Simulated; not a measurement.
**Relaxing random alloy of the hcp Co-W line, x = 0.25 (64 atoms)**

Wanted: the relaxed structure of random alloy of the hcp Co-W line, x = 0.25 (64 atoms) and its electronic structure.

Calculated with an electronic-structure code; Kohn-Sham DFT, PBE, PAW (set soft_2), plane waves.

## Step 1: The structure

The cell holds 64 atoms: 48 Co and 16 W. Its edges and angles: a = 10.250 Å, b = 10.250 Å, c = 8.495 Å, α = 90.0°, β = 90.0°, γ = 120.0°. It derives from Co (hcp Co-W) and W, repeated 4×4×2. Hcp Co-W: 64 atoms, 16 of 64 Co sites given to W at random, cell and internal coordinates interpolated linearly between the end members (Vegard's rule); not relaxed, displaced by a Gaussian of 0.02 Å. Lattice constants are starting values near those of PBE.

Limits known from the start: The host structure and its lattice constant were typed by rule, without a check against the phase diagram. The levels lack spin–orbit coupling, which is large for the heavy elements here.

## Step 2: Single point at the start

The forces at the start show how far the geometry lies from a minimum of this functional.

The input, input.yaml:

```yaml
crystal:
  lattice:
    - [10.25, 0.0, 0.0]
    - [-5.125, 8.87676, 0.0]
    - [0.0, 0.0, 8.495]
  atoms:
    - { symbol: Co, position: [0.00248, 0.99862, 0.99876], spin: 1.7 }
    - { symbol: Co, position: [0.08221, 0.16862, 0.24458], spin: 1.7 }
    - { symbol: Co, position: [0.00255, 0.99828, 0.50075], spin: 1.7 }
    - { symbol: Co, position: [0.08449, 0.16996, 0.74515], spin: 1.7 }
    - { symbol: W, position: [0.99894, 0.24913, 0.00267] }
    - { symbol: Co, position: [0.08099, 0.41628, 0.24793], spin: 1.7 }
    - { symbol: Co, position: [0.00074, 0.25131, 0.49741], spin: 1.7 }
    - { symbol: Co, position: [0.08658, 0.4187, 0.75118], spin: 1.7 }
    - { symbol: W, position: [0.00099, 0.49846, 0.99971] }
    - { symbol: W, position: [0.08121, 0.66606, 0.25125] }
    - { symbol: Co, position: [0.9982, 0.49911, 0.49838], spin: 1.7 }
    - { symbol: Co, position: [0.08093, 0.66515, 0.74997], spin: 1.7 }
    - { symbol: W, position: [0.99808, 0.75053, 0.00391] }
    - { symbol: Co, position: [0.08457, 0.91623, 0.24791], spin: 1.7 }
    - { symbol: Co, position: [0.00045, 0.75381, 0.50012], spin: 1.7 }
    - { symbol: W, position: [0.08231, 0.9171, 0.75494] }
    - { symbol: Co, position: [0.25093, 0.00139, 0.00071], spin: 1.7 }
    - { symbol: Co, position: [0.33136, 0.16409, 0.24918], spin: 1.7 }
    - { symbol: Co, position: [0.25025, 0.00132, 0.50198], spin: 1.7 }
    - { symbol: Co, position: [0.33547, 0.16731, 0.75208], spin: 1.7 }
    - { symbol: W, position: [0.24994, 0.25282, 0.00121] }
    - { symbol: Co, position: [0.3333, 0.41777, 0.24982], spin: 1.7 }
    - { symbol: Co, position: [0.25392, 0.25342, 0.50515], spin: 1.7 }
    - { symbol: Co, position: [0.32898, 0.41341, 0.74881], spin: 1.7 }
    - { symbol: Co, position: [0.2513, 0.50197, 0.00074], spin: 1.7 }
    - { symbol: Co, position: [0.32904, 0.66598, 0.25195], spin: 1.7 }
    - { symbol: Co, position: [0.25131, 0.50172, 0.49948], spin: 1.7 }
    - { symbol: W, position: [0.33315, 0.66709, 0.75097] }
    - { symbol: Co, position: [0.25052, 0.75027, 0.99842], spin: 1.7 }
    - { symbol: Co, position: [0.33421, 0.91694, 0.25266], spin: 1.7 }
    - { symbol: W, position: [0.25255, 0.75042, 0.49912] }
    - { symbol: Co, position: [0.33256, 0.91762, 0.75018], spin: 1.7 }
    - { symbol: Co, position: [0.49938, 0.0001, 0.99854], spin: 1.7 }
    - { symbol: W, position: [0.58419, 0.16566, 0.25288] }
    - { symbol: Co, position: [0.50146, 0.00134, 0.49742], spin: 1.7 }
    - { symbol: Co, position: [0.5845, 0.16834, 0.74775], spin: 1.7 }
    - { symbol: Co, position: [0.49952, 0.25007, 0.99677], spin: 1.7 }
    - { symbol: W, position: [0.5849, 0.41857, 0.24798] }
    - { symbol: W, position: [0.49921, 0.24704, 0.49991] }
    - { symbol: Co, position: [0.58144, 0.41919, 0.75096], spin: 1.7 }
    - { symbol: Co, position: [0.49908, 0.49825, 0.003], spin: 1.7 }
    - { symbol: Co, position: [0.58508, 0.66248, 0.25291], spin: 1.7 }
    - { symbol: Co, position: [0.50356, 0.50076, 0.49718], spin: 1.7 }
    - { symbol: W, position: [0.58481, 0.66626, 0.74858] }
    - { symbol: Co, position: [0.49822, 0.75124, 0.00187], spin: 1.7 }
    - { symbol: Co, position: [0.5827, 0.91784, 0.24731], spin: 1.7 }
    - { symbol: Co, position: [0.50162, 0.7501, 0.49956], spin: 1.7 }
    - { symbol: W, position: [0.58411, 0.91862, 0.75177] }
    - { symbol: W, position: [0.75119, 0.00031, 0.00018] }
    - { symbol: Co, position: [0.8348, 0.16719, 0.25161], spin: 1.7 }
    - { symbol: Co, position: [0.74665, 0.99451, 0.50245], spin: 1.7 }
    - { symbol: Co, position: [0.8381, 0.16766, 0.74976], spin: 1.7 }
    - { symbol: Co, position: [0.7496, 0.24973, 4.0e-05], spin: 1.7 }
    - { symbol: Co, position: [0.83056, 0.4155, 0.24765], spin: 1.7 }
    - { symbol: Co, position: [0.75015, 0.24933, 0.50117], spin: 1.7 }
    - { symbol: W, position: [0.8341, 0.41889, 0.7505] }
    - { symbol: Co, position: [0.75214, 0.49573, 0.99848], spin: 1.7 }
    - { symbol: Co, position: [0.83794, 0.67236, 0.24941], spin: 1.7 }
    - { symbol: Co, position: [0.74983, 0.49949, 0.50313], spin: 1.7 }
    - { symbol: Co, position: [0.83354, 0.6682, 0.74925], spin: 1.7 }
    - { symbol: Co, position: [0.74787, 0.75071, 0.00118], spin: 1.7 }
    - { symbol: W, position: [0.83573, 0.91642, 0.24855] }
    - { symbol: Co, position: [0.75137, 0.75054, 0.50066], spin: 1.7 }
    - { symbol: Co, position: [0.8345, 0.91928, 0.75087], spin: 1.7 }
magnetization:
  spin_polarized: true
kpoints:
  mp_grid: { grid: [2, 2, 2] }
hamiltonian:
  xc: pbe
scf:
  occupations: { method: fermi_dirac, width: 0.1 }
  lower_state_search: "off"
output:
  forces: true
```

On the command line:

```bash
dft run input.yaml --threads 6 --pin off --max-ram 102400MiB --backend cuda --events-out ev --progress --plain --runs-dir out
```

Numbers of over 12 decimals in the logs are rounded to 6 here.

The program printed:

```text
Engine: dft, x86_64-unknown-linux-gnu
Pseudopotentials: kind: paw
Pseudopotential: Co, paw, valence charge 17, recommended cutoff 420 eV (normal), Co.paw
Pseudopotential: W, paw, valence charge 14, recommended cutoff 420 eV (normal), W.paw
[... 5 lines on functional and potentials left out ...]
device memory: the entry about to start is reckoned to put 22.1 GiB on a device that reports 54.5 GiB free
GPU FFT provider: cuFFT
GPU libraries: cuBLAS 13.8.2, cuFFT 12.4.0, cuSOLVER 12.3.4
Crystal: 64 atoms, lattice volume = 772.933 Å³
Basis set: ecut = 420 eV, 14993 PW (Γ), exchange–correlation on 144×144×120 points (8 copies of the dense FFT grid, shifted against one another)
Bands: 673, of which v1, the nominal top of the filled ones, is band 520 counted from 1 (519 counted from 0)
Symmetry: 1 space group operations
Space group: P1 (ITA 1), of the structure as read, at distance tolerance 9.2e-5 Å
Magnetic group: BNS 1.1 (UNI 1), of the structure as read, at distance tolerance 9.2e-5 Å
k-points: 8
[... 5 lines on functional and potentials left out ...]
Initial density: superposition of atomic densities (chi_scale 0.1, normalization cell)
Starting moments: Σ|m| = 81.6 μB on 48 of 64 sites
Initial wavefunctions: pseudopotential atomic-orbital guess
GPU buffer pool allocated for 311040 grid points (all kernels)
GPU transforms: local potential and band sums: pruned to the plane-wave sphere, on 72×72×60
Functional: x = pbe(κ = 0.804, μ = 0.219515), c = pbe(β = 0.066725)
SCF iter   1: F=—  HF=-412211.631578 eV  |F-HF|=—  |Δ(HF+E_count)|=         —  Δρ=7.43e-2 (↑4.47e-2 ↓7.43e-2)  dr2=7.75e1  dr2_m=1.66e1  M=50.326 μB ∫|m|=57.406 μB  β_m=0.30  ethr=3.10e-3  ⟨swp⟩=4.0  Hψ=31027  notcnv=0  defer=615
preconditioner: auto → Kerker (q_TF=auto, 2.867 Å⁻¹)  [metal: Δε(μ)=0.001 eV  Ē_g=6.876 eV  σ=0.100 eV  W_gap=0.00  n_scr=294 (ndim 8)  ℏωp=30.7 eV  f_vac=0.000  D(μ)=70.89/eV (n_scr^D=898)]
spin=Collinear: Kerker preconditioning applied to the charge; magnetization (m = ρ↑ − ρ↓) channel mixes plain (no charge-response kernel on spin).
SCF iter   2: F=—  HF=-412207.230883 eV  |F-HF|=—  |Δ(HF+E_count)|=    4.40e0  Δρ=5.43e-2 (↑5.43e-2 ↓3.82e-2)  dr2=3.65e1  dr2_m=5.18e0  M=52.065 μB ∫|m|=60.105 μB  β_m=0.30  ethr=3.10e-3  ⟨swp⟩=2.0  Hψ=13068  notcnv=0  defer=1232
SCF iter   3: F=—  HF=-412207.367698 eV  |F-HF|=—  |Δ(HF+E_count)|=   1.37e-1  Δρ=7.70e-2 (↑3.92e-2 ↓7.70e-2)  dr2=9.00e1  dr2_m=8.34e0  M=49.551 μB ∫|m|=58.375 μB  β_m=0.30  ethr=3.10e-3  ⟨swp⟩=2.2  Hψ=13510  notcnv=0  defer=1220
SCF iter   4: F=—  HF=-412205.029573 eV  |F-HF|=—  |Δ(HF+E_count)|=    2.34e0  Δρ=3.66e-2 (↑2.44e-2 ↓3.66e-2)  dr2=1.79e1  dr2_m=2.75e0  M=48.485 μB ∫|m|=57.960 μB  β_m=0.30  ethr=3.10e-3  ⟨swp⟩=2.0  Hψ=20721  notcnv=0  defer=1194
SCF iter   5: F=—  HF=-412204.545694 eV  |F-HF|=—  |Δ(HF+E_count)|=   4.84e-1  Δρ=2.71e-2 (↑2.14e-2 ↓2.71e-2)  dr2=1.02e1  dr2_m=1.71e0  M=48.705 μB ∫|m|=58.593 μB  β_m=0.30  ethr=1.72e-3  ⟨swp⟩=2.4  Hψ=11401  notcnv=0  defer=1178
SCF iter   6: F=—  HF=-412204.489094 eV  |F-HF|=—  |Δ(HF+E_count)|=   5.66e-2  Δρ=1.28e-2 (↑1.28e-2 ↓1.24e-2)  dr2=1.20e0  dr2_m=9.59e-1  M=48.047 μB ∫|m|=58.310 μB  β_m=0.30  ethr=9.78e-4  ⟨swp⟩=2.1  Hψ=10283  notcnv=0  defer=1178
SCF iter   7: F=—  HF=-412204.625665 eV  |F-HF|=—  |Δ(HF+E_count)|=   1.37e-1  Δρ=1.57e-2 (↑9.21e-3 ↓1.57e-2)  dr2=1.21e0  dr2_m=9.20e-1  M=46.848 μB ∫|m|=57.415 μB  β_m=0.30  ethr=1.15e-4  ⟨swp⟩=2.0  Hψ=18242  notcnv=0  defer=1178
SCF iter   8: F=—  HF=-412204.697950 eV  |F-HF|=—  |Δ(HF+E_count)|=   7.23e-2  Δρ=1.26e-2 (↑7.65e-3 ↓1.26e-2)  dr2=3.84e-1  dr2_m=6.90e-1  M=46.116 μB ∫|m|=56.883 μB  β_m=0.30  ethr=1.15e-4  ⟨swp⟩=1.1  Hψ=9947  notcnv=0  defer=1176
SCF iter   9: F=—  HF=-412204.757279 eV  |F-HF|=—  |Δ(HF+E_count)|=   5.93e-2  Δρ=8.42e-3 (↑7.55e-3 ↓8.42e-3)  dr2=4.41e-2  dr2_m=4.44e-1  M=45.697 μB ∫|m|=56.556 μB  β_m=0.30  ethr=3.69e-5  ⟨swp⟩=1.0  Hψ=9592  notcnv=0  defer=1176
SCF iter  10: F=—  HF=-412204.748282 eV  |F-HF|=—  |Δ(HF+E_count)|=   9.00e-3  Δρ=8.74e-3 (↑6.54e-3 ↓8.74e-3)  dr2=1.40e-1  dr2_m=3.90e-1  M=45.137 μB ∫|m|=56.080 μB  β_m=0.30  ethr=4.24e-6  ⟨swp⟩=2.0  Hψ=11895  notcnv=0  defer=1176
[...]
spin-set hold released at iteration 13 (site moments contracting): the magnetisation degrees of freedom join the quasi-Newton model from the next iteration; the mixer history was flushed
[...]
SCF iter  42: F=—  HF=-412204.904735 eV  |F-HF|=—  |Δ(HF+E_count)|=   4.94e-7  Δρ=1.41e-5 (↑9.02e-6 ↓1.41e-5)  dr2=3.41e-6  dr2_m=1.97e-7  M=40.467 μB ∫|m|=50.623 μB  β_m=0.20  ethr=5.18e-10  ⟨swp⟩=2.0  Hψ=12059  notcnv=0  defer=1159
SCF iter  43: F=—  HF=-412204.904735 eV  |F-HF|=—  |Δ(HF+E_count)|=   8.92e-8  Δρ=6.07e-6 (↑4.54e-6 ↓6.07e-6)  dr2=2.76e-7  dr2_m=1.25e-7  M=40.467 μB ∫|m|=50.623 μB  β_m=0.39  ethr=3.28e-10  ⟨swp⟩=1.0  Hψ=9609  notcnv=0  defer=1159
SCF iter  44: F=—  HF=-412204.904735 eV  |F-HF|=—  |Δ(HF+E_count)|=   1.85e-7  Δρ=8.69e-6 (↑6.64e-6 ↓8.69e-6)  dr2=1.47e-6  dr2_m=8.61e-8  M=40.466 μB ∫|m|=50.623 μB  β_m=0.39  ethr=2.66e-11  ⟨swp⟩=2.0  Hψ=17993  notcnv=0  defer=1159
SCF iter  45: F=—  HF=-412204.904735 eV  |F-HF|=—  |Δ(HF+E_count)|=   2.61e-8  Δρ=1.17e-5 (↑6.12e-6 ↓1.17e-5)  dr2=2.28e-6  dr2_m=1.02e-7  M=40.466 μB ∫|m|=50.623 μB  β_m=0.29  ethr=2.66e-11  ⟨swp⟩=2.0  Hψ=17882  notcnv=0  defer=1159
SCF iter  46: F=—  HF=-412204.904735 eV  |F-HF|=—  |Δ(HF+E_count)|=   5.50e-8  Δρ=5.20e-6 (↑2.81e-6 ↓5.20e-6)  dr2=3.46e-7  dr2_m=4.64e-8  M=40.466 μB ∫|m|=50.623 μB  β_m=0.42  ethr=2.66e-11  ⟨swp⟩=2.0  Hψ=11257  notcnv=0  defer=1159
SCF iter  47: F=—  HF=-412204.904735 eV  |F-HF|=—  |Δ(HF+E_count)|=   1.98e-8  Δρ=7.52e-6 (↑3.49e-6 ↓7.52e-6)  dr2=8.46e-7  dr2_m=4.80e-8  M=40.466 μB ∫|m|=50.622 μB  β_m=0.35  ethr=2.66e-11  ⟨swp⟩=1.8  Hψ=9838  notcnv=0  defer=1159
SCF iter  48: F=—  HF=-412204.904735 eV  |F-HF|=—  |Δ(HF+E_count)|=   5.01e-9  Δρ=5.61e-6 (↑3.22e-6 ↓5.61e-6)  dr2=4.66e-7  dr2_m=2.78e-8  M=40.466 μB ∫|m|=50.622 μB  β_m=0.30  ethr=2.66e-11  ⟨swp⟩=2.0  Hψ=11981  notcnv=0  defer=1159
SCF iter  49: F=—  HF=-412204.904735 eV  |F-HF|=—  |Δ(HF+E_count)|=   1.43e-8  Δρ=6.61e-6 (↑3.78e-6 ↓6.61e-6)  dr2=7.30e-7  dr2_m=2.64e-8  M=40.466 μB ∫|m|=50.622 μB  β_m=0.21  ethr=2.66e-11  ⟨swp⟩=2.0  Hψ=12631  notcnv=0  defer=1159
SCF iter  50: F=—  HF=-412204.904735 eV  |F-HF|=—  |Δ(HF+E_count)|=   1.03e-8  Δρ=4.63e-6 (↑2.71e-6 ↓4.63e-6)  dr2=3.56e-7  dr2_m=1.63e-8  M=40.466 μB ∫|m|=50.622 μB  β_m=0.16  ethr=2.66e-11  ⟨swp⟩=2.0  Hψ=11231  notcnv=0  defer=1159
SCF iter  51: F=-412204.904735 eV  HF=-412204.904735 eV  |F-HF|=1.58e-8  |Δ(HF+E_count)|=   8.79e-9  Δρ=1.31e-6 (↑9.13e-7 ↓1.31e-6)  dr2=1.77e-8  dr2_m=5.08e-9  M=40.466 μB ∫|m|=50.622 μB  ethr=9.62e-12  ⟨swp⟩=1.1  Hψ=20442  notcnv=0
SCF 1 converged in 51 iterations: F = -412204.904735 eV  dr2 = 1.77e-8
  greatest PAW one-centre occupation: 1.001 electrons in one spin orbital (limit 2), on the Co atom at site 6 (counted from 0), in its partial waves of l = 1
SCF converged after 51 iterations
Magnetization: 40.4659 μB (540.2330 up, 499.7670 down)
Absolute magnetization: 50.6360 μB (∫|ρ↑−ρ↓|, with the PAW one-centre terms)
Spin contamination: 1.9170 ħ² per cell (⟨S²⟩ above its minimum at these occupations)
Per-site moments (μB) at R_I (Å): [(0.216994, 1.038775), (0.974566, 1.038400), (1.187054, 1.029241), (1.059471, 1.031622), (-0.080674, 1.038400), [...]
Free energy (F): -412204.904735 eV
Harris-Foulkes:  -412204.904735 eV  (|F-HF|=1.58e-8)
Internal energy: -412202.328315 eV  (E = F + TS)
E sigma→0 (E₀):  -412203.616525 eV
Entropy (-TS):   -2.576420 eV (-40.257 meV/atom)
Fermi energy:    19.849628 eV
--- Per-component energies (eV) ---
  E_band       = -12549.156141
  E_kinetic    = 29036.608233
  E_local      = -151625.883248  (includes V_loc(G=0)·N_el)
  E_nonlocal   = 21783.646471
  E_hartree    = 63691.388502
  E_xc         = -11916.823077
  E_vxc        = -13688.298768  (∫ρ·V_xc dr)
  E_paw        = -209713.603653  (= ΣΔE_a)
  E_vpaw       = -25438.005164  (= ΣTr[D̂ρ^β])
  E_aug_tail   = 0.002633  (compensation charges beyond the density's cutoff)
  E_ewald      = -153457.664175
  E_smearing   = -2.576420  (= −TS)
  E_closure    = 0.000000  (closes the sum)
  Σ components = -412204.904735   (vs F -412204.904735, Δ=0.00e0)
--- Forces (eV/Å), atoms counted from 1 ---
  atom   1  Co    -0.03886729     0.14882430     0.13010910
  atom   2  Co     0.45982003    -0.05570508     0.91591133
  atom   3  Co    -0.20184657     0.39794549    -0.06729176
  atom   4  Co    -0.09926620    -0.00262659    -0.20814989
  atom   5  W     -0.07255771     0.35952211    -0.35939497
  atom   6  Co     0.62725793    -0.26474281     0.87804433
  atom   7  Co     0.02023759    -0.08725958     0.07882806
  atom   8  Co     0.27537300    -0.35897177    -0.75079009
  atom   9  W      0.03553232     0.30953999     0.08455030
  atom  10  W      0.37358733     0.01039156     1.46476672
  atom  11  Co     0.17976308    -0.44453900     0.07461857
  atom  12  Co     0.18344158     0.37415146    -0.49345026
  atom  13  W     -1.06031941     0.29389912    -0.22965314
  atom  14  Co     0.35444234     0.94347679     0.42518216
[...]
atom  63  Co     0.19022226    -0.05077111    -0.08182347
  atom  64  Co     0.49211005    -0.06422444    -0.20797208
  max |Σ_I F_I| component: 1.62e-5 eV/Å
```

Run time: 12 s. Hardware: 1 × NVIDIA H100 80GB HBM3 with 6 threads of AMD EPYC 7R13 (Zen 3), shared host; peak memory 1.5 GiB.

The column dr2 measures how far the density is from self-consistency, as an energy; F and HF (Harris–Foulkes) agree once it is small.

That memory is the host's; the program planned up to 22.1 GiB on the GPU.

Numbers from this run:

- free energy: -412204.9047 eV
- free energy per atom: -6440.7016 eV/atom
- SCF cycles: 51
- r.m.s. force component: 0.6905 eV/Å
- longest force: 3.185 eV/Å
- Fermi energy: 19.85 eV
- total moment: 40.47 μB
- absolute moment: 50.64 μB

The r.m.s. force component of 0.69 eV/Å sets the starting point.

Length of the force by element:

```csv
element,coordination,atoms,mean length of the force (eV/Å),spread,least,most
Co,all,48,0.638,0.271,0.0568,1.14
W,all,16,1.87,0.876,0.323,3.19
```

(Continued in part 2 of 3.)

[Logs are printed without paths, hosts, clocks, repeated set-up lines and the standing remarks that a program may print on its own settings, such as how far it seeks lower states.]

[Hosts, paths, dates, database ids (printed as entryN), source tags and the programs' standing remarks are cut or masked in the printed files.]
